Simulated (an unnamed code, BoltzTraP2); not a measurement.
**NaCuBr2 (invented, alpha-NaFeO2 type): deformation potentials from strained cells**

Wanted: volume and shear deformation potentials of NaCuBr2 (invented, alpha-NaFeO2 type), with elastic constants from the same runs. The cell was relaxed beforehand at this level; its volume lies 6.9 % under that of the starting entry.

Main program and level: unnamed code; DFT PBEsol, scalar-relativistic, plane waves, PAW.

## (1) Starting point

Symmetry: R-3m, No. 166, trigonal system. The conventional cell has a = 3.936 Å, b = 3.936 Å, c = 19.389 Å, α = 90.00°, β = 90.00°, γ = 120.00°. Nearest to Na lie 6 Br at 2.92 Å. Cu has 6 Br at 2.67 Å nearest. Nearest to Br lie 3 Cu at 2.67 Å and 3 Na at 2.92 Å. Farther neighbours and most contacts between anions are not listed.

## (2) Tight relaxation

The runs that follow take small differences, which need a base closer to rest than an ordinary relaxation gives.

input.yaml

```yaml
crystal:
  lattice:
    - [1.9679503737, 1.136196678, 6.4631666478]
    - [-1.9679503737, 1.136196678, 6.4631666478]
    - [0.0, -2.272393356, 6.4631666478]
  atoms:
    - { symbol: Na, position: [1.0, 0.0, 0.0] }
    - { symbol: Cu, position: [0.5, 0.5, 0.5] }
    - { symbol: Br, position: [0.2385382452, 0.2385382452, 0.2385382452] }
    - { symbol: Br, position: [0.7614617548, 0.7614617548, 0.7614617548] }
kpoints:
  mp_grid: { grid: [9, 9, 9] }
hamiltonian:
  xc: pbesol
scf:
  occupations: { method: fixed }
output:
  forces: true
  stress: true
  eigenvalues: true
  write_density: true
  write_potential: true
  elf: true
  volumetric_format: npy
relax:
  adjacent_minimum: "off"
  f_tol: 0.001
  max_steps: 60
  cell: { stress_tol: 0.01 }
```

The run is started by

```
dft run input.yaml --threads 2 --pin off --max-ram 5120MiB --backend cpu --events-out ev --progress --plain --runs-dir out
```

Numbers of over 12 decimals in the logs are rounded to 6 here.

The log of the run:

```text
[...]
cell:  # Å, volume = 86.6814 Å³
    - [1.966911, 1.135596, 6.467944]
    - [-1.966911, 1.135596, 6.467944]
    - [0, -2.271193, 6.467944]
  atoms:
    - { symbol: Na, position: [1.0, 0.0, 5.551115123125783e-17] }
    - { symbol: Cu, position: [0.500000, 0.500000, 0.500000] }
    - { symbol: Br, position: [0.238524, 0.238524, 0.238524] }
    - { symbol: Br, position: [0.761476, 0.761476, 0.761476] }
[key lines of the parts left out:]
SCF converged after 7 iterations
Free energy (F): -13540.693749 eV
Fermi energy:    6.369393 eV
P = ⅓ Tr σ = 0.0006 GPa (0.006 kbar)
```

Elapsed: 22 s, on 2 threads of Arm Neoverse V2, shared host; peak memory 0.47 GiB.

Step by step:

| step | energy less that of the first step (eV) | largest force component (eV/Å) | pressure (GPa) | volume (Å³) |
| --- | --- | --- | --- | --- |
| 1 | 0.0000 | 0.0021 | -0.02 | 86.71 |
| 2 | 0.0000 | 0.0003 | 0.00 | 86.69 |
| 3 | 0.0000 | 0.0006 | 0.00 | 86.68 |
| 4* | 0.0000 | 0.0006 | 0.00 | 86.68 |

Relaxation steps marked * repeat the geometry before them on a plane-wave basis chosen anew for their cell, so energy and pressure can jump there.

Forces are held to the 12 operations that the run works with; a distortion that breaks them can't arise in this run.

| conventional cell, symmetrised | before | after | change |
| --- | --- | --- | --- |
| a (Å) | 3.936 | 3.934 | -0.1 % |
| b (Å) | 3.936 | 3.934 | -0.1 % |
| c (Å) | 19.389 | 19.404 | +0.1 % |
| volume (Å³/atom) | 21.68 | 21.67 | -0.0 % |

The relaxed structure:

```xyz
4
Lattice="1.9669 1.1356 6.4679 -1.9669 1.1356 6.4679 0.0000 -2.2712 6.4679" Properties=species:S:1:pos:R:3 pbc="T T T"
Na    1.9669    1.1356    6.4679
Cu    0.0000    0.0000    9.7019
Br    0.0000    0.0000    4.6283
Br    0.0000    0.0000   14.7756
```

Numbers from this step:

* free energy: -13540.6937 eV
* pressure: 5.65e-4 GPa
* energy per atom: -3385.1734 eV
* volume per atom: 21.67 Å³
* VBM k: 0.4444, 0.4444, 0.4444
* CBM k: 0, 0, 0
* gap on the ground-state mesh: 1.205 eV
* direct gap on the ground-state mesh: 1.253 eV

## (3) Effective masses

Central differences along 13 directions give the curvature at each extremum. Two step lengths are used, which the caption names.

input.yaml

```yaml
crystal:
  lattice:
    - [1.9669105749, 1.1355963499, 6.4679436437]
    - [-1.9669105749, 1.1355963499, 6.4679436437]
    - [0.0, -2.2711926998, 6.4679436437]
  atoms:
    - { symbol: Na, position: [1.0, 0.0, 0.0] }
    - { symbol: Cu, position: [0.5, 0.5, 0.5] }
    - { symbol: Br, position: [0.2385236408, 0.2385236408, 0.2385236408] }
    - { symbol: Br, position: [0.7614763592, 0.7614763592, 0.7614763592] }
kpoints:
  mp_grid: { grid: [9, 9, 9] }
hamiltonian:
  xc: pbesol
scf:
  occupations: { method: gaussian, width: 0.01 }
  n_extra_bands: 10
output:
  eigenvalues: true
  eigenstates:
    kpoints:
      - [0.0, 0.0, 0.0]
      - [0.002504348, -0.002504348, 0.0]
      - [0.001445886, 0.001445886, -0.002891772]
      - [0.008235242, 0.008235242, 0.008235242]
      - [0.002793238, -0.000748446, -0.002044792]
      - [0.000748446, -0.002793238, 0.002044792]
      - [0.007594037, 0.004052354, 0.005823195]
      - [-0.004052354, -0.007594037, -0.005823195]
      [... 151 more points cut here ...]
checkpoint:
  read: start.run
  write: ck
  compress: false
  write_wavefunctions: false
  write_every: 100000
```

The log of the run:

```text
Warning: checkpoint.read: basis.xc_grid differs: saved 2, current 1 (points along each axis for each point of the dense box; where the key is left out runs that use forces, runs that use the stress, dielectric runs by a finite field, finite-displacement phonons, runs of phonons.displacement_patterns under a GGA or a meta-GGA, phonons by method: dfpt, dielectric runs by the response, runs on support functions, runs on [...]
[...]
--- Band table (eV; the first three rows and the last of 85) ---
  k-point 0: bands = [... 17 lower, 5.3107, 5.4556, 6.3223, 6.3223, 7.5749, 9.7704, 12.6898, 12.6898, ... 6 higher]
  k-point 1: bands = [... 17 lower, 5.3850, 5.5075, 6.1580, 6.2815, 8.1723, 10.2655, 11.7917, 12.9731, ... 6 higher]
  k-point 2: bands = [... 17 lower, 5.4811, 5.5626, 5.9927, 6.2233, 9.2906, 10.5414, 11.6798, 13.2946, ... 6 higher]
  k-point 84: bands = [... 17 lower, 5.3808, 5.5400, 6.1484, 6.3320, 9.4756, 10.1706, 11.8250, 12.4840, ... 6 higher]
[key lines of the parts left out:]
SCF converged after 2 iterations
Free energy (F): -13540.693782 eV
Fermi energy:    6.972235 eV
```

It took 11 s on 2 threads; peak memory 0.46 GiB; 22 s of CPU time.

This step gave:

| Item | Value |
| --- | --- |
| free energy | -13540.6938 eV |
| gap | 1.204 eV |
| least direct gap at the extrema | 1.253 eV |

Principal masses from central differences at 0.008 and 0.03 1/Å; none where several bands meet, where no mass tensor could be fitted or where the gap at the point is too small for a parabola. Band extrema:

| band | point | k1 | k2 | k3 | valleys in the zone | degeneracy | E - E_VBM (eV) | direct gap there (eV) | m1 (m_e) | m2 (m_e) | m3 (m_e) | DOS mass of one valley (m_e) | conductivity mass (m_e) | non-parabolicity (1/eV) |
| --- | --- | --- | --- | --- | --- | --- | --- | --- | --- | --- | --- | --- | --- | --- |
| conduction | Γ | 0 | 0 | 0 | 1 | 1 | 1.204 | 1.253 | 0.239 | 0.239 | 0.247 | 0.242 | 0.242 | - |
| valence | T | -0.5 | -0.5 | -0.5 | 1 | 2 | 0 | 2.774 | - | - | - | - | - | - |
| valence | F | 0 | -0.5 | -0.5 | 3 | 1 | -0.0573 | 2.267 | 0.897 | 4.95 | 9.5 | 3.48 | 2.11 | - |

The refined gap is 1.204 eV, within a few meV of the value on the ground-state mesh.

## (4) Strained cell: uniform, +0.5 %

Uniform scaling of the cell gives the volume potentials and the stiffness against it.

The cell differs from the one that the last finished run ended in (a 6.855 → 6.889 Å, b 6.855 → 6.889 Å, c 6.855 → 6.889 Å).

input.yaml

```yaml
crystal:
  lattice:
    - [1.9767451278, 1.1412743316, 6.5002833619]
    - [-1.9767451278, 1.1412743316, 6.5002833619]
    - [0.0, -2.2825486633, 6.5002833619]
  atoms:
    - { symbol: Na, position: [1.0, 0.0, 0.0] }
    - { symbol: Cu, position: [0.5, 0.5, 0.5] }
    - { symbol: Br, position: [0.2385236408, 0.2385236408, 0.2385236408] }
    - { symbol: Br, position: [0.7614763592, 0.7614763592, 0.7614763592] }
kpoints:
  mp_grid: { grid: [6, 6, 6] }
hamiltonian:
  xc: pbesol
scf:
  occupations: { method: gaussian, width: 0.01 }
  n_extra_bands: 8
output:
  forces: true
  stress: true
  eigenvalues: true
  eigenstates: { kpoints: [[0.0, 0.0, 0.0], [0.5, 0.5, 0.5]] }
  write_potential: true
  volumetric_format: npy
relax:
  adjacent_minimum: "off"
  f_tol: 0.002
  max_steps: 30
```

The log of the run:

```text
[...]
--- Relaxed structure (3 steps of the walk, 3 accepted, 0 SCFs on fresh bases) ---
  F+E_penalty+E_count = -13540.69069992 eV   max|allowed force component| = 2.787e-6 eV/Å
  atoms:
    - { symbol: Na, position: [1.0, 5.551115123125783e-17, 0.0] }
    - { symbol: Cu, position: [0.500000, 0.500000, 0.5] }
    - { symbol: Br, position: [0.238249, 0.238249, 0.238249] }
    - { symbol: Br, position: [0.761751, 0.761751, 0.761751] }
[key lines of the parts left out:]
SCF converged after 5 iterations
Free energy (F): -13540.690700 eV
Fermi energy:    6.781327 eV
P = ⅓ Tr σ = -0.5389 GPa (-5.389 kbar)
```

The job ended after 7.1 s (2 threads; peak memory 0.4 GiB).

The steps of the relaxation:

| step | energy less that of the first step (eV) | largest force component (eV/Å) |
| --- | --- | --- |
| 1 | 0.0000 | 0.0294 |
| 2 | -0.0001 | 0.0080 |
| 3 | -0.0002 | 0.0000 |

Forces are held to the 12 operations that the run works with; a distortion that breaks them can't arise in this run.

The relaxed structure:

```xyz
4
Lattice="1.9767 1.1413 6.5003 -1.9767 1.1413 6.5003 0.0000 -2.2825 6.5003" Properties=species:S:1:pos:R:3 pbc="T T T"
Na    1.9767    1.1413    6.5003
Cu    0.0000    0.0000    9.7504
Br    0.0000    0.0000    4.6461
Br    0.0000    0.0000   14.8548
```

From the run's Fermi level; bands 1 to 21 are filled. Levels at the listed points:

| k1 | k2 | k3 | band 19 (eV) | band 20 (eV) | band 21 (eV) | band 22 (eV) | band 23 (eV) | band 24 (eV) |
| --- | --- | --- | --- | --- | --- | --- | --- | --- |
| 0 | 0 | 0 | -1.469 | -0.6226 | -0.6226 | 0.5772 | 2.819 | 5.726 |
| 0.5 | 0.5 | 0.5 | -1.475 | -0.5772 | -0.5772 | 2.131 | 2.744 | 4.826 |

The pressure is -0.54 GPa.

## (5) Strained cell: uniform, -0.5 %

The opposite sign, so that central differences cancel the even orders.

The cell differs from the one that the last finished run ended in (a 6.889 → 6.821 Å, b 6.889 → 6.821 Å, c 6.889 → 6.821 Å).

Edit input.yaml of step 4 so:

```diff
@@ -2,5 +2,5 @@
   lattice:
-    - [1.9767451278, 1.1412743316, 6.5002833619]
-    - [-1.9767451278, 1.1412743316, 6.5002833619]
-    - [0.0, -2.2825486633, 6.5002833619]
+    - [1.957076022, 1.1299183681, 6.4356039255]
+    - [-1.957076022, 1.1299183681, 6.4356039255]
+    - [0.0, -2.2598367363, 6.4356039255]
   atoms:
```

The log of the run:

```text
[...]
Crystal: 4 atoms, lattice volume = 85.388 Å³
Basis set: ecut = 420 eV, 1701 PW (Γ), FFT grids on a1−a2, a2, −a2+a3, exchange–correlation on 54×96×54 points (8 copies of the dense FFT grid, shifted against one another)
Bands: 29, of which v1, the nominal top of the filled ones, is band 21 counted from 1 (20 counted from 0)
Symmetry: 12 space group operations
[...]
--- Relaxed structure (3 steps of the walk, 3 accepted, 0 SCFs on fresh bases) ---
  F+E_penalty+E_count = -13540.69048550 eV   max|allowed force component| = 4.770e-6 eV/Å
  atoms:
    - { symbol: Na, position: [1.0, 0.0, 5.551115123125783e-17] }
    - { symbol: Cu, position: [0.5, 0.5, 0.500000] }
    - { symbol: Br, position: [0.238805, 0.238805, 0.238805] }
    - { symbol: Br, position: [0.761195, 0.761195, 0.761195] }
[key lines of the parts left out:]
SCF converged after 5 iterations
Free energy (F): -13540.690485 eV
Fermi energy:    7.169984 eV
P = ⅓ Tr σ = 0.5977 GPa (5.977 kbar)
```

It took 6.3 s on 2 threads; peak memory 0.4 GiB.

Step by step:

| step | energy less that of the first step (eV) | largest force component (eV/Å) |
| --- | --- | --- |
| 1 | 0.0000 | 0.0325 |
| 2 | -0.0002 | 0.0089 |
| 3 | -0.0002 | 0.0000 |

Forces are held to the 12 operations that the run works with; a distortion that breaks them can't arise in this run.

The relaxed structure:

```xyz
4
Lattice="1.9571 1.1299 6.4356 -1.9571 1.1299 6.4356 0.0000 -2.2598 6.4356" Properties=species:S:1:pos:R:3 pbc="T T T"
Na    1.9571    1.1299    6.4356
Cu    0.0000    0.0000    9.6534
Br    0.0000    0.0000    4.6106
Br    0.0000    0.0000   14.6963
```

From the run's Fermi level; bands 1 to 21 are filled. Levels at the listed points:

| k1 | k2 | k3 | band 19 (eV) | band 20 (eV) | band 21 (eV) | band 22 (eV) | band 23 (eV) | band 24 (eV) |
| --- | --- | --- | --- | --- | --- | --- | --- | --- |
| 0 | 0 | 0 | -1.568 | -0.6795 | -0.6795 | 0.6275 | 2.774 | 5.706 |
| 0.5 | 0.5 | 0.5 | -1.572 | -0.6275 | -0.6275 | 2.212 | 2.763 | 4.899 |

The pressure is 0.60 GPa.

## (6) Strained cell: along x, +0.5 %

A stretch along x gives the potentials and stresses for that axis.

Edit input.yaml of step 5 so:

```diff
@@ -2,5 +2,5 @@
   lattice:
-    - [1.957076022, 1.1299183681, 6.4356039255]
-    - [-1.957076022, 1.1299183681, 6.4356039255]
-    - [0.0, -2.2598367363, 6.4356039255]
+    - [1.9767451278, 1.1355963499, 6.4679436437]
+    - [-1.9767451278, 1.1355963499, 6.4679436437]
+    - [0.0, -2.2711926998, 6.4679436437]
   atoms:
```

The log of the run:

```text
[...]
Crystal: 4 atoms, lattice volume = 87.115 Å³
Basis set: ecut = 420 eV, 1727 PW (Γ), FFT grids on a1−a2, a2, −a2+a3, exchange–correlation on 54×96×54 points (8 copies of the dense FFT grid, shifted against one another)
Bands: 29, of which v1, the nominal top of the filled ones, is band 21 counted from 1 (20 counted from 0)
Symmetry: 4 space group operations
[...]
--- Relaxed structure (5 steps of the walk, 5 accepted, 0 SCFs on fresh bases) ---
  F+E_penalty+E_count = -13540.69265457 eV   max|allowed force component| = 5.129e-4 eV/Å
  atoms:
    - { symbol: Na, position: [1.0, 5.551115123125783e-17, 0.0] }
    - { symbol: Cu, position: [0.5, 0.5, 0.5] }
    - { symbol: Br, position: [0.239971, 0.239971, 0.235406] }
    - { symbol: Br, position: [0.760029, 0.760029, 0.764594] }
[key lines of the parts left out:]
SCF converged after 2 iterations
Free energy (F): -13540.692655 eV
Fermi energy:    6.913048 eV
P = ⅓ Tr σ = -0.1805 GPa (-1.805 kbar)
```

The job ended after 18 s (2 threads; peak memory 0.45 GiB; 36 s of CPU time).

Relaxation path:

| step | energy less that of the first step (eV) | largest force component (eV/Å) |
| --- | --- | --- |
| 1 | 0.0000 | 0.0097 |
| 2 | 0.0000 | 0.0079 |
| 3 | -0.0001 | 0.0049 |
| 4 | -0.0001 | 0.0005 |
| 5 | -0.0001 | 0.0005 |

The run keeps the 4 symmetry operations that it works with, so distortions that break them were not tested.

The atoms that moved most (Å):

| atom | dx | dy | dz | length |
| --- | --- | --- | --- | --- |
| Br4 | 0.000 | -0.010 | 0.001 | 0.010 |
| Br3 | 0.000 | 0.010 | -0.001 | 0.010 |

Final coordinates:

```cif
data_structure
_symmetry_space_group_name_H-M 'P 1'
_symmetry_Int_Tables_number 1
_cell_length_a 6.8579
_cell_length_b 6.8579
_cell_length_c 6.8551
_cell_angle_alpha 33.384
_cell_angle_beta 33.384
_cell_angle_gamma 33.505
_cell_volume 87.11
loop_
_atom_site_label
_atom_site_type_symbol
_atom_site_fract_x
_atom_site_fract_y
_atom_site_fract_z
_atom_site_occupancy
Na1 Na 0.00000 0.00000 0.00000 1
Cu2 Cu 0.50000 0.50000 0.50000 1
Br3 Br 0.23997 0.23997 0.23541 1
Br4 Br 0.76003 0.76003 0.76459 1
```

From the run's Fermi level; bands 1 to 21 are filled. Levels at the listed points:

| k1 | k2 | k3 | band 19 (eV) | band 20 (eV) | band 21 (eV) | band 22 (eV) | band 23 (eV) | band 24 (eV) |
| --- | --- | --- | --- | --- | --- | --- | --- | --- |
| 0 | 0 | 0 | -1.507 | -0.6598 | -0.6376 | 0.5883 | 2.792 | 5.661 |
| 0.5 | 0.5 | 0.5 | -1.514 | -0.6134 | -0.5883 | 2.149 | 2.744 | 4.858 |

First to last step the energy falls by 0.000 eV; the largest move, 0.010 Å, is that of Br4 and 1 other atom alike.

## (7) Strained cell: along x, -0.5 %

The opposite sign, so that central differences cancel the even orders.

Edit input.yaml of step 6 so:

```diff
@@ -2,4 +2,4 @@
   lattice:
-    - [1.9767451278, 1.1355963499, 6.4679436437]
-    - [-1.9767451278, 1.1355963499, 6.4679436437]
+    - [1.957076022, 1.1355963499, 6.4679436437]
+    - [-1.957076022, 1.1355963499, 6.4679436437]
     - [0.0, -2.2711926998, 6.4679436437]
```

The log of the run:

```text
[...]
Crystal: 4 atoms, lattice volume = 86.248 Å³
Basis set: ecut = 420 eV, 1715 PW (Γ), FFT grids on a1−a2, a2, −a2+a3, exchange–correlation on 54×96×54 points (8 copies of the dense FFT grid, shifted against one another)
Bands: 29, of which v1, the nominal top of the filled ones, is band 21 counted from 1 (20 counted from 0)
Symmetry: 4 space group operations
[...]
--- Relaxed structure (5 steps of the walk, 5 accepted, 0 SCFs on fresh bases) ---
  F+E_penalty+E_count = -13540.69256514 eV   max|allowed force component| = 3.766e-4 eV/Å
  atoms:
    - { symbol: Na, position: [1.0, 5.551115123125783e-17, 0.0] }
    - { symbol: Cu, position: [0.5, 0.5, 0.5] }
    - { symbol: Br, position: [0.237271, 0.237271, 0.241288] }
    - { symbol: Br, position: [0.762729, 0.762729, 0.758712] }
[key lines of the parts left out:]
SCF converged after 2 iterations
Free energy (F): -13540.692565 eV
Fermi energy:    7.046613 eV
P = ⅓ Tr σ = 0.2055 GPa (2.055 kbar)
```

Run time: 20 s. Hardware: 2 threads; peak memory 0.44 GiB; 40 s of CPU time.

Relaxation path:

| step | energy less that of the first step (eV) | largest force component (eV/Å) |
| --- | --- | --- |
| 1 | 0.0000 | 0.0094 |
| 2 | 0.0000 | 0.0075 |
| 3 | -0.0001 | 0.0047 |
| 4 | -0.0001 | 0.0004 |
| 5 | -0.0001 | 0.0004 |

Forces are held to the 4 operations that the run works with; a distortion that breaks them can't arise in this run.

Final coordinates:

```xyz
4
Lattice="1.9571 1.1356 6.4679 -1.9571 1.1356 6.4679 0.0000 -2.2712 6.4679" Properties=species:S:1:pos:R:3 pbc="T T T"
Na    1.9571    1.1356    6.4679
Cu    0.0000    0.0000    9.7019
Br    0.0000   -0.0091    4.6299
Br    0.0000    0.0091   14.7739
```

From the run's Fermi level; bands 1 to 21 are filled. Levels at the listed points:

| k1 | k2 | k3 | band 19 (eV) | band 20 (eV) | band 21 (eV) | band 22 (eV) | band 23 (eV) | band 24 (eV) |
| --- | --- | --- | --- | --- | --- | --- | --- | --- |
| 0 | 0 | 0 | -1.541 | -0.6758 | -0.6544 | 0.6037 | 2.791 | 5.683 |
| 0.5 | 0.5 | 0.5 | -1.545 | -0.6277 | -0.6037 | 2.183 | 2.752 | 4.851 |

[end of part 1 of 2]

[Launcher and loader lines and one remark on files are left out of these logs.]

[Logs are printed without paths, hosts, clocks, repeated set-up lines and the standing remarks that a program may print on its own settings, such as how far it seeks lower states.]

[Hosts, paths, dates, database ids (printed as entryN), source tags and the programs' standing remarks are cut or masked in the printed files.]
